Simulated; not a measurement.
# Simulated STM of Hf(0001)-c(4x2)-S, hcp site, part 2 of 3

Aim: Tersoff-Hamann images and vacuum spectra of Hf(0001)-c(4x2)-S, hcp site.

Plane-wave DFT, PBEsol, built-in PAW (the session's first sound run).

So far, work function, upper face (eV): step 2 (relaxation) 4.58.

### 3. Images and spectra

This step: plane-wave DFT, PBEsol, built-in PAW; Tersoff-Hamann images.

In the Tersoff-Hamann model the current follows the density of the states between the Fermi level and the bias, at the tip's place. That density is a faint tail, so the mesh is dense, empty bands are added and converged tightly, and narrow windows give the spectrum.

The input, input.yaml:

```yaml
crystal:
  lattice:
    - [6.4, 0.0, 0.0]
    - [0.0, 5.5425625842, 0.0]
    - [0.0, 0.0, 26.7708153469]
  atoms:
    - { symbol: Hf, position: [0.0, 0.33333333, 0.317509941] }
    - { symbol: Hf, position: [0.25, 0.83333333, 0.317509941] }
    - { symbol: Hf, position: [0.5, 0.33333333, 0.317509941] }
    - { symbol: Hf, position: [0.75, 0.83333333, 0.317509941] }
    - { symbol: Hf, position: [0.0, 0.0, 0.412060666] }
    - { symbol: Hf, position: [0.25, 0.5, 0.412060666] }
    - { symbol: Hf, position: [0.5, 0.0, 0.412060666] }
    - { symbol: Hf, position: [0.75, 0.5, 0.412060666] }
    - { symbol: Hf, position: [0.0, 0.3340012617, 0.5087007843] }
    - { symbol: Hf, position: [0.2513784046, 0.8312331513, 0.5064726412] }
    - { symbol: Hf, position: [0.5, 0.3354244693, 0.5085831853] }
    - { symbol: Hf, position: [0.7486215954, 0.8312331513, 0.5064726412] }
    - { symbol: Hf, position: [0.0, -0.0109608052, 0.5925443402] }
    - { symbol: Hf, position: [0.2532934603, 0.5115025196, 0.5987272867] }
    - { symbol: Hf, position: [0.5, 0.0023867408, 0.5965590982] }
    - { symbol: Hf, position: [0.7467065397, 0.5115025196, 0.5987272867] }
    - { symbol: S, position: [0.5, 0.3236968577, 0.662131972] }
kpoints:
  mp_grid: { grid: [10, 12, 1] }
hamiltonian:
  xc: pbesol
scf:
  occupations: { method: fermi_dirac, width: 0.05 }
  convergence: { dr2_threshold: 1.0e-09 }
  n_extra_bands: 33
efield:
  axis: 3
  dipole_correction: true
  ramp_position: 0.97
  ramp_width: 0.06
output:
  band_densities:
    - { e_range: [-0.3, 0] }
    - { e_range: [-1.0, 0] }
    - { e_range: [-2.0, 0] }
    - { e_range: [0, 0.3] }
    - { e_range: [0, 1.0] }
    - { e_range: [0, 2.0] }
    - { e_range: [-2.0, -1.8] }
    - { e_range: [-1.8, -1.6] }
    - { e_range: [-1.6, -1.4] }
    - { e_range: [-1.4, -1.2] }
    - { e_range: [-1.2, -1.0] }
    - { e_range: [-1.0, -0.8] }
    - { e_range: [-0.8, -0.6] }
    - { e_range: [-0.6, -0.4] }
    - { e_range: [-0.4, -0.2] }
    - { e_range: [-0.2, 0.0] }
    - { e_range: [0.0, 0.2] }
    - { e_range: [0.2, 0.4] }
    - { e_range: [0.4, 0.6] }
    - { e_range: [0.6, 0.8] }
    - { e_range: [0.8, 1.0] }
    - { e_range: [1.0, 1.2] }
    - { e_range: [1.2, 1.4] }
    - { e_range: [1.4, 1.6] }
    - { e_range: [1.6, 1.8] }
    - { e_range: [1.8, 2.0] }
  band_residual_tolerance: 0.0001
  dos: { projected: true, e_range: [-5, 4] }
  write_potential: true
  write_density: true
  volumetric_format: npy
```

The run is started by

```
$ dft run input.yaml --threads 4 --pin off --max-ram 6144MiB --backend cpu --events-out ev --progress --plain --runs-dir out
```

Numbers of over 12 decimals in the logs are rounded to 6 here.

Output:

```text
[...]
Crystal: 17 atoms, lattice volume = 949.625 Å³
Basis set: ecut = 420 eV, 18575 PW (Γ)
Bands: 244, of which v1, the nominal top of the filled ones, is band 211 counted from 1 (210 counted from 0)
Symmetry: 2 space group operations
[...]
k-points: 42 of 120 (time reversal used)
[...]
SCF iter   1: F=—  HF=-250448.309563 eV  |F-HF|=—  |Δ(HF+E_count)|=         —  Δρ=7.57e-3  dr2=1.21e1  ethr=1.77e-3  p=-0.075 e·Å  D=-1.42e-2 V/Å  ΔV_dip=0.38 eV  dr2_dipole=1.10e-1  V_vac-E_F(+/−)=4.99/4.61 eV  ⟨swp⟩=6.1  Hψ=36711  notcnv=0  defer=83
[...]
SCF iter  13: F=-250447.960351 eV  HF=-250447.960351 eV  |F-HF|=8.73e-11  |Δ(HF+E_count)|=  2.91e-11  Δρ=1.05e-7  dr2=3.60e-10  ethr=1.00e-12  p=-0.019 e·Å  D=-3.61e-3 V/Å  ΔV_dip=0.10 eV  dr2_dipole=1.69e-11  V_vac-E_F(+/−)=4.57/4.47 eV  ⟨swp⟩=3.2  Hψ=23540  notcnv=0
SCF 1 converged in 13 iterations: F = -250447.960351 eV  dr2 = 3.60e-10
[...]
NSCF: frozen V_eff on 42 k-points
efield: sawtooth ramp at fractional position 0.9700 (kept from the solve that this one continues, or follows in the run), width 0.0600; the density the first Hamiltonian is built on has a dipole p = -0.019 e·Å; the dipole correction subtracts the counter field D = -3.61e-3 V/Å, which shifts the + side's vacuum level by +0.10 eV against the − side's; the planar-averaged density in the ramp window peaks in size at 4.6e-7 e/Å³
WARN: The input density's exchange-correlation potential varies sharply where the density is thin. Do not read a vacuum level from v_tot or v_xc, or from such a field of the output density. On a cell that repeats whose density bears no net charge and no dipole along the vacuum's axis use v_es (v_loc + v_h of the components); under efield.dipole_correction with no amplitude use v_es + v_field, which holds any external [...]
SCF converged after 13 iterations
Free energy (F): -250447.960351 eV
[...]
Internal energy: -250447.773179 eV  (E = F + TS)
E sigma→0 (E₀):  -250447.866765 eV
Entropy (-TS):   -0.187172 eV (-11.010 meV/atom)
Fermi energy:    4.947650 eV
Dipole field:    D = -0.003608 V/Å  (p = -0.018934 e·Å, saw-weighted, corrected)
Work function:   Φ+ = 4.5665 eV   Φ− = 4.4700 eV
[...]
--- Band table (eV; the first three rows and the last of 42) ---
  k-point 0: bands = [... 207 lower, 4.7237, 4.8553, 4.9219, 5.1372, 5.1518, 5.1777, 5.2324, 5.2689, ... 29 higher]
  k-point 1: bands = [... 207 lower, 4.8182, 4.8392, 4.9797, 5.1158, 5.1168, 5.1719, 5.2568, 5.3502, ... 29 higher]
  k-point 2: bands = [... 207 lower, 4.8756, 4.9824, 5.0049, 5.0978, 5.1573, 5.2377, 5.3812, 5.4198, ... 29 higher]
  k-point 41: bands = [... 207 lower, 4.3874, 4.4455, 4.5567, 4.5651, 4.5932, 4.5940, 4.6798, 5.0153, ... 29 higher]
--- Band densities, each state counted as filled ---
  window                                       electrons  max residual (eV)  cut levels
  e_range: [-0.3, 0]                            6.283333             2.4e-6           0
  e_range: [-1, 0]                             20.283333             2.4e-6           0
  e_range: [-2, 0]                             35.200000             2.4e-6           0
  e_range: [0, 0.3]                             7.150000             3.8e-5           0
  e_range: [0, 1]                              24.683333             2.8e-5           0
  e_range: [0, 2]                              47.200000             1.4e-5           0
  e_range: [-2, -1.8]                           1.883333             9.9e-7           0
  e_range: [-1.8, -1.6]                         1.933333             1.0e-6           0
  e_range: [-1.6, -1.4]                         3.666667             1.1e-6           0
  e_range: [-1.4, -1.2]                         2.666667             1.1e-6           0
  e_range: [-1.2, -1]                           4.766667             1.3e-6           0
  e_range: [-1, -0.8]                           6.200000             1.2e-6           0
  e_range: [-0.8, -0.6]                         3.700000             1.7e-6           0
  e_range: [-0.6, -0.4]                         2.533333             1.7e-6           0
  e_range: [-0.4, -0.2]                         3.250000             1.7e-6           0
  e_range: [-0.2, 0]                            4.600000             2.4e-6           0
  e_range: [0, 0.2]                             4.750000             3.8e-5           0
  e_range: [0.2, 0.4]                           4.133333             3.2e-5           0
  e_range: [0.4, 0.6]                           5.266667             2.5e-5           0
  e_range: [0.6, 0.8]                           5.900000             2.3e-5           0
  e_range: [0.8, 1]                             4.633333             1.6e-5           0
  e_range: [1, 1.2]                             6.450000             7.1e-6           0
  e_range: [1.2, 1.4]                           4.716667             7.0e-6           0
  e_range: [1.4, 1.6]                           3.883333             1.4e-5           0
  e_range: [1.6, 1.8]                           3.616667             4.6e-6           0
  e_range: [1.8, 2]                             3.850000             4.0e-6           0
```

Run time: 14 min. Hardware: 4 threads of Intel Xeon Platinum 8488C (Sapphire Rapids), shared host; peak memory 5.3 GiB; 51 min of CPU time.

In the SCF lines HF is the Harris–Foulkes energy and dr2 the Hartree energy of the density residual, in eV; the loop may stop once dr2 is under the threshold and the program's other checks hold. Hψ counts applications of the Hamiltonian.

This step gave:

```
energy at zero smearing        : -250447.8668 eV
work function, upper face      : 4.567 eV
work function, lower face      : 4.470 eV
dipole along the normal        : -0.01893 e·Å
decay constant at -0.3 V       : 1.247 Å⁻¹
decay constant at -1 V         : 1.273 Å⁻¹
decay constant at -2 V         : 1.312 Å⁻¹
decay constant at +0.3 V       : 1.217 Å⁻¹
decay constant at +1 V         : 1.156 Å⁻¹
decay constant at +2 V         : 1.090 Å⁻¹
step between the vacuum levels : 0.09659 eV
```

Tip height over the top atom over a1 and a2. Constant current at the density 2.644e-05 e/Å^3, sample bias +2 V.

Ten even steps from '_' (3.33 Å) to '@' (3.65 Å):
```
####****++====----::::::::::------==++****####
%%%%####****++====------------==++++**######%%
%%%%%%%%##****++==----------==++++**####%%%%%%
@@@@@@%%%%##**++====--------==++**####%%%%@@@@
@@@@@@@@%%##**++==----::::--==++**##%%%%@@@@@@
@@@@@@@@%%##**++==--::::::--==++**##%%%%@@@@@@
@@@@@@@@%%##**++==--::..::::--++**##%%%%@@@@@@
@@@@@@@@%%##**++==--::::::::--++**##%%%%@@@@@@
@@@@@@%%%%##**++==----::::--====++**##%%@@@@@@
@@@@%%%%##****++======----======++**####%%%%@@
%%%%%%##****++++================++++**####%%%%
######****++======++++++++++========++**######
####**++====----==++++++++++====----==++****##
****++==----::::--==++++++====--::::--==++++**
++++==--::......::--========--::....::--==++++
++++==--::..____..::--------::..____..::--==++
++====--::________..::::::::..______..::--==++
++++==--::..______....::....________..--====++
++++++==--::........................::--==++++
****++++==--::::::::::::::::::::::--====++****
```
Columns: a1 from 0 to 0.978; rows upwards: a2 from 0 to 0.95.

Tip height over the top atom over a1 and a2. Constant current at the density 1.549e-06 e/Å^3, sample bias -0.3 V.

Ten even steps from '0' (3.27 Å) to '9' (3.76 Å):
```
55443322222222222334445
55554432222222223344555
66655433221111223445666
77665443211111223456667
77765543210000123456677
77765432100000123456677
77765432100000123456677
77665432212221222345677
76654433334443333345667
66554333456665443344566
55543334567877654334455
54433335678998754333445
44332235789999764322344
33321235789999764212233
32211124689998753211223
22210023578888642101122
22210013467776532001122
22211012355665431011222
33322112234444321112233
44332222233333222223344
```
Columns: a1 from 0 to 0.978; rows upwards: a2 from 0 to 0.95.

Tip height over the top atom over a1 and a2. Constant current at the density 4.508e-06 e/Å^3, sample bias -1 V.

Values in Å, 12 rows by 16 columns, each cell a mean:
```
3.38 3.38 3.36 3.33 3.32 3.31 3.32 3.34 3.34 3.33 3.32 3.31 3.32 3.35 3.37 3.38
3.46 3.45 3.42 3.39 3.35 3.31 3.28 3.27 3.26 3.27 3.30 3.33 3.37 3.41 3.44 3.46
3.52 3.51 3.48 3.43 3.38 3.32 3.28 3.25 3.25 3.27 3.31 3.36 3.41 3.46 3.50 3.52
3.55 3.54 3.51 3.46 3.42 3.38 3.35 3.34 3.34 3.35 3.36 3.40 3.45 3.49 3.53 3.55
3.55 3.54 3.51 3.48 3.46 3.46 3.48 3.50 3.51 3.49 3.47 3.46 3.47 3.50 3.53 3.55
3.53 3.52 3.50 3.49 3.51 3.57 3.62 3.67 3.67 3.64 3.59 3.53 3.50 3.49 3.51 3.52
3.47 3.46 3.46 3.49 3.56 3.66 3.74 3.79 3.80 3.76 3.69 3.59 3.51 3.47 3.46 3.47
3.40 3.39 3.41 3.46 3.57 3.69 3.78 3.84 3.84 3.80 3.72 3.61 3.49 3.42 3.39 3.39
3.32 3.31 3.33 3.41 3.53 3.67 3.77 3.83 3.84 3.79 3.71 3.58 3.45 3.35 3.32 3.32
3.25 3.25 3.26 3.32 3.45 3.59 3.69 3.75 3.76 3.71 3.63 3.50 3.36 3.28 3.25 3.25
3.24 3.24 3.24 3.27 3.36 3.48 3.57 3.63 3.64 3.59 3.52 3.40 3.30 3.25 3.24 3.24
3.29 3.29 3.28 3.28 3.31 3.37 3.44 3.48 3.49 3.45 3.40 3.33 3.28 3.27 3.28 3.29
```
Columns: a1 from 0 to 0.978; rows upwards: a2 from 0 to 0.95.

Tip height over the top atom over a1 and a2. Constant current at the density 8.351e-06 e/Å^3, sample bias -2 V.

Values in Å, 12 rows by 16 columns, each cell a mean:
```
3.22 3.22 3.21 3.21 3.22 3.25 3.29 3.32 3.33 3.30 3.27 3.23 3.21 3.21 3.21 3.22
3.30 3.29 3.27 3.24 3.22 3.20 3.20 3.20 3.20 3.20 3.20 3.21 3.23 3.26 3.28 3.30
3.36 3.35 3.32 3.29 3.26 3.23 3.21 3.20 3.20 3.21 3.22 3.25 3.28 3.31 3.34 3.36
3.39 3.39 3.37 3.35 3.34 3.34 3.36 3.37 3.37 3.36 3.35 3.34 3.35 3.36 3.38 3.39
3.40 3.40 3.39 3.40 3.43 3.49 3.53 3.57 3.58 3.55 3.50 3.45 3.41 3.40 3.40 3.40
3.38 3.39 3.41 3.45 3.53 3.62 3.69 3.74 3.74 3.71 3.65 3.56 3.48 3.42 3.39 3.38
3.33 3.35 3.40 3.49 3.60 3.72 3.80 3.86 3.87 3.83 3.76 3.65 3.53 3.43 3.36 3.34
3.27 3.29 3.36 3.48 3.63 3.76 3.85 3.90 3.91 3.87 3.80 3.67 3.53 3.40 3.31 3.27
3.19 3.21 3.30 3.44 3.60 3.74 3.84 3.90 3.90 3.86 3.78 3.65 3.50 3.35 3.24 3.19
3.11 3.14 3.22 3.35 3.52 3.66 3.76 3.82 3.83 3.78 3.70 3.57 3.41 3.26 3.16 3.12
3.10 3.11 3.16 3.26 3.40 3.54 3.63 3.69 3.70 3.66 3.58 3.45 3.31 3.20 3.12 3.10
3.14 3.14 3.16 3.20 3.29 3.39 3.47 3.53 3.53 3.49 3.42 3.32 3.23 3.17 3.14 3.14
```
Columns: a1 from 0 to 0.978; rows upwards: a2 from 0 to 0.95.

Density over a1 and a2. Constant height 3.5 Å over the top atom, sample bias -1 V.

Ten even steps from '_' (0.24 × 1e-5 e/Å³) to '@' (1.26 × 1e-5 e/Å³):
```
______________________________________________
......__________________________________......
..........__________________________..........
::::........________________________........::
::::::......______________________......::::::
::::::::......__________________........::::::
::::::::..............................::::::::
::::::::............::::::::..........::::::::
::::::::......::::----------::::::....::::::::
::::::....::::::--==++++++====--::::....::::::
..........::::--==++**####**++==--::..........
..........::::==++##%%@@%%##**==--::..........
............::==**##@@@@@@%%##++--::..........
________....::==**##@@@@@@%%**++--::..________
__________..::--++##%%@@%%##**==::....________
____________..--==++######**++--::..__________
____________..::--==++++++++--::..____________
______________..::----====--::....____________
________________..::::::::::....______________
__________________............________________
```
Columns: a1 from 0 to 0.978; rows upwards: a2 from 0 to 0.95.

Local density of states 4 A over the top atom against energy, zero at the Fermi level; values in e/(Å³ eV):

```csv
energy (eV),mean over the cell,over S (atom 17),over Hf (atom 13)
-1.90,5.9e-7,2.4e-6,7.3e-8
-1.70,1.7e-6,6.8e-6,2.2e-7
-1.50,1.0e-6,3.8e-6,1.8e-7
-1.30,7.2e-7,2.5e-6,2.1e-7
-1.10,8.7e-7,2.7e-6,4.4e-7
-0.90,1.0e-6,3.1e-6,4.0e-7
-0.70,1.4e-6,4.3e-6,4.7e-7
-0.50,1.0e-6,2.6e-6,5.0e-7
-0.30,1.3e-6,2.0e-6,1.3e-6
-0.10,1.6e-6,2.8e-6,1.6e-6
0.10,2.3e-6,2.0e-6,2.9e-6
0.30,2.0e-6,2.0e-6,2.3e-6
0.50,3.1e-6,4.1e-6,3.7e-6
0.70,4.5e-6,5.4e-6,5.8e-6
0.90,4.5e-6,2.7e-6,4.8e-6
1.10,5.7e-6,3.5e-6,5.7e-6
1.30,6.2e-6,2.8e-6,7.0e-6
1.50,6.7e-6,4.3e-6,8.2e-6
1.70,4.8e-6,4.4e-6,5.9e-6
1.90,4.3e-6,5.4e-6,4.0e-6
```

States from -0.3 to 0 eV. Table of planar mean of the window's density by height over the top atom:

| height over the top atom (Å) | planar mean of the window's density (e/Å³) |
| --- | --- |
| 1.50 | 2.5e-4 |
| 1.75 | 1.3e-4 |
| 2.00 | 7.0e-5 |
| 2.25 | 3.7e-5 |
| 2.50 | 1.9e-5 |
| 2.75 | 1.0e-5 |
| 3.00 | 5.5e-6 |
| 3.25 | 2.9e-6 |
| 3.50 | 1.5e-6 |
| 3.75 | 8.3e-7 |
| 4.00 | 4.4e-7 |
| 4.25 | 2.4e-7 |
| 4.50 | 1.3e-7 |
| 4.75 | 6.9e-8 |
| 5.00 | 3.7e-8 |
| 5.25 | 2.0e-8 |
| 5.50 | 1.1e-8 |
| 5.75 | 6.0e-9 |
| 6.00 | 3.3e-9 |
| 6.25 | 1.8e-9 |
| 6.50 | 9.8e-10 |
| 6.75 | 5.4e-10 |
| 7.00 | 3.2e-10 |
| 7.25 | 2.3e-10 |

Projected DOS per atom over height of the atomic layer and energy from the Fermi level. Layers: Hf4 Hf4 Hf4 Hf4 S from below.

Values in states/eV, 22 rows by 5 columns, each cell a mean:
```
0.92 0.63 0.50 0.77 0.14
0.96 0.83 0.52 0.49 0.07
1.44 1.44 1.24 0.98 0.11
0.66 1.01 1.56 1.25 0.17
1.39 1.49 1.72 1.69 0.18
1.65 1.27 1.11 1.59 0.25
1.92 1.29 1.14 1.69 0.28
2.04 1.05 0.91 1.40 0.25
1.76 0.82 0.75 1.19 0.19
1.10 0.81 0.75 0.83 0.19
1.57 1.92 1.70 1.52 0.29
1.17 0.90 0.99 0.97 0.20
0.68 0.72 0.83 0.74 0.42
0.52 0.76 0.96 0.73 0.45
0.79 0.89 1.06 0.84 0.83
0.67 0.82 0.73 0.48 0.65
0.62 0.83 0.74 0.47 0.89
0.41 0.63 0.59 0.35 0.87
0.37 0.44 0.42 0.37 1.96
0.26 0.27 0.34 0.77 4.03
0.26 0.23 0.24 0.42 1.30
0.15 0.19 0.18 0.23 0.43
```
Columns: height of the atomic layer (Å) from 8.5 to 17.7 (not evenly spaced); rows upwards: energy from the Fermi level (eV) from -4.97 to 2.73.

Band density in the ca plane at fractional y = 0.324, with atoms of Hf and S within 0.2 Å of it.

Ten steps, logarithmic in the rise over the least value, from '0' (0.00 × 1e-2 Å⁻³) to '9' (4.66 × 1e-2 Å⁻³), each cell a mean:
```
98765667778877887667776654311000000000000000
98665667777777876667777654210000000000000000
87666677666666666667777653210000000000000000
87666776666666556667777653210000000000000000
87666776666666556677776543211000000000000000
87666677776666666777665554432100000000000000
98665677777777877777644566653100000000000000
98766667778888888877633556764210000000000000
99766667778888998877633526864210000000000000
98765667777777887777634566753200000000000000
97666677777767777777655555542100000000000000
87666777666666666777766554321000000000000000
87666776666666556677777653210000000000000000
87666776666666666667877653210000000000000000
97666667777777776667777654210000000000000000
98765667777777887667777654210000000000000000
98765667778878897666776654311000000000000000
```
Columns run along c (16.0 Å, from fractional 0.33 to 0.93 of the cell), rows up along a (6.4 Å). Atoms in or near the plane, at fractional coordinates: Hf at (0.51, 0.00), Hf at (0.51, 0.50), S at (0.66, 0.50).

Band density in the ca plane at fractional y = 0.324, with atoms of Hf and S within 0.2 Å of it.

Ten steps, logarithmic in the rise over the least value, from '0' (0.00 Å⁻³) to '9' (0.11 Å⁻³), each cell a mean:
```
99999999988899998778877654210000000000000000
98888898888889987778877654210000000000000000
88777888887788877778876543210000000000000000
77777888777777777778876543210000000000000000
87777888777778877788876543321000000000000000
88778888888888877788765555532100000000000000
99888888888899988888655677754210000000000000
99999999888899998887645667875310000000000000
99999999888999998887645646875310000000000000
99888998888899998887645777764210000000000000
98888888888889987888755666643100000000000000
87777888778788877788765554321100000000000000
77777888777777777778876543211000000000000000
87777888777778877778876543210000000000000000
98888888888888877778877653210000000000000000
99888999888899987778877654210000000000000000
99999999988999998778877654210000000000000000
```
Columns run along c (16.0 Å, from fractional 0.33 to 0.93 of the cell), rows up along a (6.4 Å). Atoms in or near the plane, at fractional coordinates: Hf at (0.51, 0.00), Hf at (0.51, 0.50), S at (0.66, 0.50).

(Part 2 of 3 ends here.)

[Logs are printed without paths, hosts, clocks, repeated set-up lines and the standing remarks that a program may print on its own settings, such as how far it seeks lower states.]

[Hosts, paths, dates, database ids (printed as entryN), source tags and the programs' standing remarks are cut or masked in the printed files.]
